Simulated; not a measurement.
# Stack of 1T-SnBr2 under TiSi2P4, upper layer turned by 180° in a perpendicular field, part 2 of 5

Aim: how the stack of 1T-SnBr2 under TiSi2P4, upper layer turned by 180° screens a field along its normal, and what the field does to its bands. A positive field points along +c.

Plane-wave DFT, PBE-D4, built-in PAW (the session's first sound run).

So far. Step 2 (Relaxation): The lattice constant a goes from 3.507 to 3.609 Å.

### Step 3. Single point, field 0, start network

A sawtooth potential applies the field, turning back in the middle of the vacuum. With the dipole correction the typed value is the field outside the slab. The induced dipole is small, so the SCF threshold is tight.

The cell differs from the one that the last finished run ended in (c 60.377 → 34.925 Å).

input.yaml

```yaml
crystal:
  lattice:
    - [3.609215073, 0.0, 0.0]
    - [-1.8046075365, 3.1256719409, 0.0]
    - [0.0, 0.0, 34.9247460543]
  atoms:
    - { symbol: Br, position: [0.6666666667, 0.3333333333, 0.2576969346] }
    - { symbol: Sn, position: [0.0, 0.0, 0.3169262618] }
    - { symbol: Br, position: [0.3333333333, 0.6666666667, 0.3763205245] }
    - { symbol: P, position: [0.3333333333, 0.6666666667, 0.4787991933] }
    - { symbol: Si, position: [0.0, 0.0, 0.5066333335] }
    - { symbol: P, position: [0.0, 0.0, 0.5709157329] }
    - { symbol: Ti, position: [0.3333333333, 0.6666666667, 0.6105322172] }
    - { symbol: P, position: [0.0, 0.0, 0.6501533382] }
    - { symbol: Si, position: [0.0, 0.0, 0.7144459239] }
    - { symbol: P, position: [0.3333333333, 0.6666666667, 0.7423030654] }
kpoints:
  mp_grid: { grid: [18, 18, 1] }
  band_path:
    path: [[0, 0, 0], [0.5, 0, 0], [0.33333333, 0.33333333, 0], [0, 0, 0]]
    npoints: 16
hamiltonian:
  xc: pbe
  dispersion: d4
scf:
  occupations: { method: fermi_dirac, width: 0.02585 }
  convergence: { dr2_threshold: 1.0e-10 }
efield:
  axis: 3
  dipole_correction: true
  ramp_position: 0.97
  ramp_width: 0.06
  amplitude: 0
output:
  dos: { projected: true, e_range: [-6, 5] }
  bader: true
  write_potential: true
  write_density: true
  volumetric_format: npy
  elf: true
```

Started as:

```console
$ dft run input.yaml --threads 4 --pin off --max-ram 12288MiB --backend cpu --events-out ev --progress --plain --runs-dir out
```

Numbers of over 12 decimals in the logs are rounded to 6 here.

Log:

```text
[...]
Crystal: 10 atoms, lattice volume = 393.994 Å³
Basis set: ecut = 420 eV, 7617 PW (Γ)
Bands: 44, of which v1, the nominal top of the filled ones, is band 34 counted from 1 (33 counted from 0)
Symmetry: 6 space group operations
[...]
k-points: 37 of 324 (time reversal used)
[...]
SCF iter   1: F=—  HF=-18391.477536 eV  |F-HF|=—  |Δ(HF+E_count)|=         —  Δρ=4.01e-3  dr2=5.36e-2  ethr=1.77e-3  p=0.023 e·Å  D=1.05e-2 V/Å  ΔV_dip=-0.37 eV  dr2_dipole=2.57e-6  V_vac-E_F(+/−)=5.31/5.67 eV  ⟨swp⟩=8.5  Hψ=8791  notcnv=0  defer=20
efield: sawtooth ramp at fractional position 0.9700 (set: `efield.ramp_position`, or a place that a band, a saddle search or an elastic batch's reference lends), width 0.0600; the density the first Hamiltonian is built on has a dipole p = 0.023 e·Å; the dipole correction subtracts the counter field D = 1.05e-2 V/Å, which shifts the + side's vacuum level by -0.37 eV against the − side's; the planar-averaged density in the ramp window peaks in size at 1.3e-5 e/Å³
[...]
SCF iter   2: F=—  HF=-18391.475782 eV  |F-HF|=—  |Δ(HF+E_count)|=   1.75e-3  Δρ=2.30e-3  dr2=1.34e-2  ethr=7.88e-5  p=0.014 e·Å  D=6.59e-3 V/Å  ΔV_dip=-0.23 eV  dr2_dipole=2.56e-4  V_vac-E_F(+/−)=5.48/5.71 eV  ⟨swp⟩=3.3  Hψ=2990  notcnv=0  defer=121
[...]
SCF iter  14: F=-18391.477822 eV  HF=-18391.477822 eV  |F-HF|=2.91e-11  |Δ(HF+E_count)|=  1.82e-11  Δρ=4.52e-8  dr2=3.31e-11  ethr=1.00e-12  p=0.004 e·Å  D=2.05e-3 V/Å  ΔV_dip=-0.07 eV  dr2_dipole=4.65e-12  V_vac-E_F(+/−)=5.63/5.70 eV  ⟨swp⟩=11.8  Hψ=6097  notcnv=0
SCF 1 converged in 14 iterations: F = -18391.477822 eV  dr2 = 3.31e-11
[...]
NSCF: frozen V_eff on 49 k-points
efield: sawtooth ramp at fractional position 0.9700 (kept from the solve that this one continues, or follows in the run), width 0.0600; the density the first Hamiltonian is built on has a dipole p = 0.004 e·Å; the dipole correction subtracts the counter field D = 2.05e-3 V/Å, which shifts the + side's vacuum level by -0.07 eV against the − side's; the planar-averaged density in the ramp window peaks in size at 1.3e-6 e/Å³
[...]
SCF converged after 14 iterations
Free energy (F): -18391.477822 eV
[...]
Internal energy: -18391.477641 eV  (E = F + TS)
E sigma→0 (E₀):  -18391.477731 eV
Entropy (-TS):   -0.000180 eV (-0.018 meV/atom)
Fermi energy:    1.246443 eV
Dipole field:    D = 0.002056 V/Å  (p = 0.004477 e·Å, saw-weighted, corrected)
Work function:   Φ+ = 5.6274 eV   Φ− = 5.6992 eV
Levels:          The Fermi level and band energies are counted from a zero that moves with the ramp; work functions are not
[...]
--- Band table (eV; the first three rows and the last of 37) ---
  k-point 0: bands = [... 30 lower, 0.3791, 0.9900, 1.1005, 1.1005, 2.1373, 3.6641, 3.7588, 3.8055, ... 6 higher]
  k-point 1: bands = [... 30 lower, 0.4986, 0.9750, 1.0550, 1.0863, 2.1632, 3.7095, 3.8435, 3.8851, ... 6 higher]
  k-point 2: bands = [... 30 lower, 0.5511, 0.8600, 0.9304, 1.0782, 2.1371, 3.5549, 3.6732, 4.0792, ... 6 higher]
  k-point 36: bands = [... 30 lower, -1.0295, 0.0521, 0.0875, 0.7839, 2.1878, 2.7854, 2.9241, 2.9748, ... 6 higher]
--- Bader charges: 10 sites ---
  site symbol  charge [e]  shift [e]
     0     Br     -0.5043     0.0000
     1     Sn      1.0027     0.0000
     2     Br     -0.5092     0.0000
     3      P     -1.2355     0.0201
     4     Si      1.7303     0.0280
     5      P     -1.2436     0.0076
     6     Ti      1.5200     0.0006
     7      P     -1.2453     0.0077
     8     Si      1.7316     0.0280
     9      P     -1.2467     0.0201
  estimated error of the sums over rays = 6.8e-4 e
```

It took 42 s on 4 threads of Intel Xeon Platinum 8488C (Sapphire Rapids), shared host; peak memory 1.3 GiB; 2.8 min of CPU time.

The column dr2 measures how far the density is from self-consistency, as an energy; F and HF (Harris–Foulkes) agree once it is small.

This step gave:

```
energy at zero smearing            : -18391.4777 eV
dipole along the normal            : 0.004477 e·Å
gap along the path                 : 0.2514 eV
smallest direct gap along the path : 0.6826 eV
step between the vacuum levels     : -0.07181 eV
ionisation energy, upper face      : 5.773 eV
electron affinity, upper face      : 5.522 eV
ionisation energy, lower face      : 5.845 eV
gap, the smaller of path and mesh  : 0.2514 eV
```

Running mean over a fixed 2.8 Å (it still follows the layers) of the planar mean; the ramp of the sawtooth is left out. Electron's electrostatic potential energy less the Fermi level against z:

```
z (Å)  electron's electrostatic potential energy less the Fermi level (eV)
    4                                                                 5.70
    5                                                                 5.70
    6                                                                 5.67
    7                                                                 4.91
    8                                                                0.108
    9                                                                -2.72
   10                                                                -4.34
   11                                                                -2.32
   12                                                                -4.15
   13                                                                -3.19
   14                                                               -0.660
   15                                                                 2.51
   16                                                                -2.08
   17                                                                -6.55
   18                                                                -5.45
   19                                                                -3.92
   20                                                                -4.55
   21                                                                -6.89
   22                                                                -6.49
   23                                                                -3.60
   24                                                                -4.30
   25                                                                -6.36
   26                                                                -5.41
   27                                                                0.170
   28                                                                 4.90
   29                                                                 5.59
   30                                                                 5.63
   31                                                                 5.63
```

The density of states has structure finer than the step of the table below, so its rows give means over 0.25 eV, whole bins alone (the curve runs from -6 to 2.08 eV). Peaks (eV: height): -4.540: 13.2, -3.050: 14.7, -2.910: 14.3, -1.810: 12.3, -1.590: 15.7, -1.230: 18.9, -0.760: 13.0.

Table of density of states by energy, zero at the Fermi level of the run, which the smearing sets inside the gap; means over each step:

```
energy (eV)  density of states (states/eV a cell)
      -5.75                                 0.385
      -5.50                                 0.357
      -5.25                                 0.338
      -5.00                                  1.80
      -4.75                                  3.73
      -4.50                                  6.49
      -4.25                                  4.40
      -4.00                                  6.53
      -3.75                                  7.11
      -3.50                                  6.57
      -3.25                                  4.96
      -3.00                                  10.7
      -2.75                                  6.74
      -2.50                                  5.97
      -2.25                                  7.66
      -2.00                                  7.21
      -1.75                                  9.62
      -1.50                                  6.77
      -1.25                                  9.27
      -1.00                                  8.05
      -0.75                                  8.78
      -0.50                                  4.07
      -0.25                                  3.64
       0.00                                0.0357
       0.25                                  1.87
       0.50                                  3.48
       0.75                                  1.98
       1.00                                 0.423
       1.25                                  1.55
       1.50                                  3.68
       1.75                                  5.30
```

Projected DOS per atom over height of the atomic layer and energy from the Fermi level. Layers: Br Sn Br P Si P Ti P Si P from below.

Ten even steps from '_' (0.00 states/eV) to '@' (2.64 states/eV), each cell a mean:
```
__::__....__@@__....
..==..__..__::__..__
__..________________
____________++______
____________@@______
____________..______
....::____......____
::..::--__======__--
==::--::__++**++__--
==__==::__::::::__::
++__++++..--::--..++
==__==::..--::--..::
==__==::..::..::..::
##..##--::::..::::--
==..--::......::..::
==..==::..::..::..::
==--++..............
....::::::::__::::..
......::::..__..::::
____________________
____________________
____________________
```
Columns: height of the atomic layer (Å) from 9 to 25.9 (not evenly spaced); rows upwards: energy from the Fermi level (eV) from -5.96 to 2.05.

Electronic bands along the path, in eV, zero at the Fermi level of the run, which the smearing sets inside the gap:

```
  point  band 31  band 32  band 33  band 34  band 35  band 36  band 37  band 38
      Γ    -0.87    -0.26    -0.15    -0.15     0.89     2.42     2.51     2.56
halfway    -1.02    -0.78    -0.75    -0.35     0.50     1.85     1.93     2.22
      M    -1.35    -1.25    -1.06    -0.58     0.11     1.15     1.39     1.42
halfway    -1.80    -1.26    -1.07    -0.67     0.57     1.37     1.75     2.06
      K    -2.28    -1.19    -1.16    -0.46     0.94     1.54     1.68     1.73
halfway    -1.16    -0.86    -0.79    -0.34     0.49     2.19     2.22     2.43
      Γ    -0.87    -0.26    -0.15    -0.15     0.89     2.42     2.51     2.56
```

ELF in the ca plane at fractional y = 1.000, with atoms of Sn and Si and P within 0.2 Å of it. It is the smooth field of the valence electrons, not physical close to the nuclei.

Values, 5 rows by 16 columns, each cell a mean:
```
0.01 0.07 0.14 0.26 0.16 0.24 0.13 0.05 0.02 0.22 0.51 0.56 0.74 0.49 0.45 0.60
0.10 0.52 0.64 0.29 0.30 0.34 0.68 0.35 0.12 0.55 0.73 0.44 0.42 0.68 0.20 0.57
0.17 0.69 0.80 0.32 0.16 0.44 0.82 0.49 0.20 0.68 0.61 0.25 0.12 0.28 0.06 0.21
0.06 0.39 0.51 0.28 0.33 0.29 0.54 0.26 0.08 0.46 0.74 0.51 0.56 0.78 0.30 0.69
0.00 0.03 0.08 0.25 0.08 0.24 0.07 0.02 0.01 0.17 0.40 0.56 0.73 0.31 0.45 0.47
```
Columns run along c (16.0 Å, from fractional 0.20 to 0.66 of the cell), rows up along a (3.6 Å). Atoms in or near the plane, at fractional coordinates: Sn at (0.32, 0.00), Si at (0.51, 0.00), P at (0.57, 0.00), P at (0.65, 0.00).

Valence density in the ca plane at fractional y = 1.000, with atoms of Sn and Si and P within 0.2 Å of it. It is the smooth field of the valence electrons, not physical close to the nuclei.

Ten even steps from '0' (0.00 e/Å³) to '9' (0.78 e/Å³), each cell a mean:
```
10000000001243236796368435853787622332100000
11100000001345444457886334788654444542100000
23210000012344321123443223454321224443210000
45431000012343210001122222221100112343210000
46531000013443210001112222211000012343210000
34321000012344311112232222332111123443210000
22110000001345432235665323576432234543100000
11000000001244345577787435887775533442100000
10000000001232137895147535731798621232000000
```
Columns run along c (16.0 Å, from fractional 0.36 to 0.82 of the cell), rows up along a (3.6 Å). Atoms in or near the plane, at fractional coordinates: Si at (0.51, 0.00), P at (0.57, 0.00), P at (0.65, 0.00), Si at (0.71, 0.00).

Electrostatic potential energy in the ca plane at fractional y = 1.000, with atoms of Sn and Si and P within 0.2 Å of it. With pseudopotentials it is smooth inside the atoms' cores, unlike the true potential.

Ten even steps from '0' (-61 eV) to '9' (7 eV), each cell a mean:
```
99769996799999999999862014872003898610158620
99876767899999999999986457887457899864588864
99988788999999999999988889999889988988999988
99999999999999999999889999999999888899999999
89999999998899999999888999999999888899999999
99998889999999999999988999999999888999999999
99987678999999999999988778998778999887889887
99868976899999999999974236884225898731378742
99779997799999999999861004771002798500048610
```
Columns run along c (16.0 Å, from fractional 0.26 to 0.72 of the cell; values clipped at the 3rd and 97th percentile), rows up along a (3.6 Å). Atoms in or near the plane, at fractional coordinates: Sn at (0.32, 0.00), Si at (0.51, 0.00), P at (0.57, 0.00), P at (0.65, 0.00), Si at (0.71, 0.00).

The gap is 0.25 eV, with the valence edge 5.77 eV and the conduction edge 5.52 eV under the upper vacuum level.

### Step 4. Single point, field 0.1 V/Å

input.yaml: that of step 3 with these lines changed.

```diff
@@ -30,8 +30,6 @@
   dipole_correction: true
-  ramp_position: 0.97
-  ramp_width: 0.06
-  amplitude: 0
+  ramp_position: 0.9648
+  ramp_width: 0.0667
+  amplitude: 0.1
 output:
-  dos: { projected: true, e_range: [-6, 5] }
-  bader: true
   write_potential: true
@@ -39,2 +37 @@
   volumetric_format: npy
-  elf: true
```

Log:

```text
[...]
Crystal: 10 atoms, lattice volume = 393.994 Å³
Basis set: ecut = 420 eV, 7617 PW (Γ)
Bands: 44, of which v1, the nominal top of the filled ones, is band 34 counted from 1 (33 counted from 0)
Symmetry: 6 space group operations
[...]
k-points: 37 of 324 (time reversal used)
[...]
k-point 0: bands = [... 30 lower, 0.3532, 1.0109, 1.1531, 1.1531, 2.1891, 3.7067, 3.8258, 3.8571, ... 6 higher]
  k-point 1: bands = [... 30 lower, 0.4802, 0.9944, 1.1075, 1.1295, 2.2150, 3.7594, 3.8990, 3.9365, ... 6 higher]
  k-point 2: bands = [... 30 lower, 0.5614, 0.8881, 0.9830, 1.0837, 2.1891, 3.6056, 3.7301, 4.1263, ... 6 higher]
  k-point 36: bands = [... 30 lower, -0.9760, -0.0128, 0.1398, 0.8381, 2.2402, 2.8304, 2.8601, 2.9206, ... 6 higher]
[key lines of the parts left out:]
SCF converged after 18 iterations
Free energy (F): -18391.483793 eV
Fermi energy:    1.284423 eV
Dipole field:    D = 0.052755 V/Å  (p = 0.114865 e·Å, saw-weighted, corrected)
```

Wall time 33 s (4 threads); peak memory 1.2 GiB; 2.2 min of CPU time.

The dipole is 0.115 e·Å, 0.110 e·Å from its value without field, and the gap 0.251 eV.

### Step 5. Single point, field -0.1 V/Å

input.yaml: that of step 4 with these lines changed.

```diff
@@ -32,3 +32,3 @@
   ramp_width: 0.0667
-  amplitude: 0.1
+  amplitude: -0.1
 output:
```

Log:

```text
[...]
Crystal: 10 atoms, lattice volume = 393.994 Å³
Basis set: ecut = 420 eV, 7617 PW (Γ)
Bands: 44, of which v1, the nominal top of the filled ones, is band 34 counted from 1 (33 counted from 0)
Symmetry: 6 space group operations
[...]
k-points: 37 of 324 (time reversal used)
[...]
k-point 0: bands = [... 30 lower, 0.3929, 0.9783, 1.0545, 1.0545, 2.0917, 3.6205, 3.7026, 3.7588, ... 6 higher]
  k-point 1: bands = [... 30 lower, 0.5036, 0.9581, 1.0089, 1.0576, 2.1176, 3.6629, 3.7942, 3.8385, ... 6 higher]
  k-point 2: bands = [... 30 lower, 0.5304, 0.8301, 0.8844, 1.0879, 2.0915, 3.5068, 3.6241, 4.0358, ... 6 higher]
  k-point 36: bands = [... 30 lower, -1.0771, 0.0391, 0.1078, 0.7360, 2.1421, 2.7417, 2.9782, 3.0257, ... 6 higher]
[key lines of the parts left out:]
SCF converged after 18 iterations
Free energy (F): -18391.482932 eV
Fermi energy:    1.230693 eV
Dipole field:    D = -0.049119 V/Å  (p = -0.106948 e·Å, saw-weighted, corrected)
```

It took 30 s on 4 threads; peak memory 1.2 GiB.

The dipole is -0.107 e·Å, -0.111 e·Å from its value without field, and the gap 0.196 eV.

### Step 6. Single point, field 0.2 V/Å

input.yaml: that of step 5 with these lines changed.

```diff
@@ -32,3 +32,3 @@
   ramp_width: 0.0667
-  amplitude: -0.1
+  amplitude: 0.2
 output:
```

Log:

```text
[...]
Crystal: 10 atoms, lattice volume = 393.994 Å³
Basis set: ecut = 420 eV, 7617 PW (Γ)
Bands: 44, of which v1, the nominal top of the filled ones, is band 34 counted from 1 (33 counted from 0)
Symmetry: 6 space group operations
[...]
k-points: 37 of 324 (time reversal used)
[...]
k-point 0: bands = [... 30 lower, 0.3186, 1.0399, 1.2070, 1.2070, 2.2422, 3.7466, 3.8967, 3.9086, ... 6 higher]
  k-point 1: bands = [... 30 lower, 0.4503, 1.0202, 1.1614, 1.1786, 2.2683, 3.8079, 3.9559, 3.9878, ... 6 higher]
  k-point 2: bands = [... 30 lower, 0.5560, 0.9146, 1.0369, 1.1071, 2.2425, 3.6544, 3.7902, 4.1734, ... 6 higher]
  k-point 36: bands = [... 30 lower, -0.9216, -0.0798, 0.1921, 0.8942, 2.2938, 2.7934, 2.8300, 2.9112, ... 6 higher]
[key lines of the parts left out:]
SCF converged after 18 iterations
Free energy (F): -18391.500789 eV
Fermi energy:    1.334545 eV
Dipole field:    D = 0.103356 V/Å  (p = 0.225041 e·Å, saw-weighted, corrected)
```

It took 31 s on 4 threads; peak memory 1.2 GiB.

The dipole is 0.225 e·Å, 0.221 e·Å from its value without field, and the gap 0.251 eV.

### Step 7. Single point, field -0.2 V/Å

input.yaml: that of step 6 with these lines changed.

```diff
@@ -32,3 +32,3 @@
   ramp_width: 0.0667
-  amplitude: 0.2
+  amplitude: -0.2
 output:
```

Log:

```text
[...]
Crystal: 10 atoms, lattice volume = 393.994 Å³
Basis set: ecut = 420 eV, 7617 PW (Γ)
Bands: 44, of which v1, the nominal top of the filled ones, is band 34 counted from 1 (33 counted from 0)
Symmetry: 6 space group operations
[...]
k-points: 37 of 324 (time reversal used)
[...]
k-point 0: bands = [... 30 lower, 0.3961, 0.9735, 1.0220, 1.0220, 2.0586, 3.5812, 3.6638, 3.7236, ... 6 higher]
  k-point 1: bands = [... 30 lower, 0.4993, 0.9422, 0.9765, 1.0464, 2.0846, 3.6264, 3.7572, 3.8035, ... 6 higher]
  k-point 2: bands = [... 30 lower, 0.5091, 0.8057, 0.8520, 1.1018, 2.0588, 3.4686, 3.5885, 4.0011, ... 6 higher]
  k-point 36: bands = [... 30 lower, -1.1122, 0.0003, 0.1470, 0.6999, 2.1102, 2.7107, 3.0157, 3.0618, ... 6 higher]
[key lines of the parts left out:]
SCF converged after 19 iterations
Free energy (F): -18391.499279 eV
Fermi energy:    1.225931 eV
Dipole field:    D = -0.101199 V/Å  (p = -0.220346 e·Å, saw-weighted, corrected)
```

The job ended after 31 s (4 threads; peak memory 1.2 GiB).

The dipole is -0.220 e·Å, -0.225 e·Å from its value without field, and the gap 0.138 eV.

(Part 2 of 5 ends here.)

[Logs are printed without paths, hosts, clocks, repeated set-up lines and the standing remarks that a program may print on its own settings, such as how far it seeks lower states.]

[Hosts, paths, dates, database ids (printed as entryN), source tags and the programs' standing remarks are cut or masked in the printed files.]

[Maps of the electrostatic potential energy from the program leave out the sawtooth potential of an applied field or a dipole correction, so their vacuum need not be flat; planar profiles and work functions include it.]

[The density of states shown here was stored with 400 of the rows of the run's finer table, so its peaks can read low, often by over a quarter, or be missed, and its means over a window can be off by a tenth or more.]
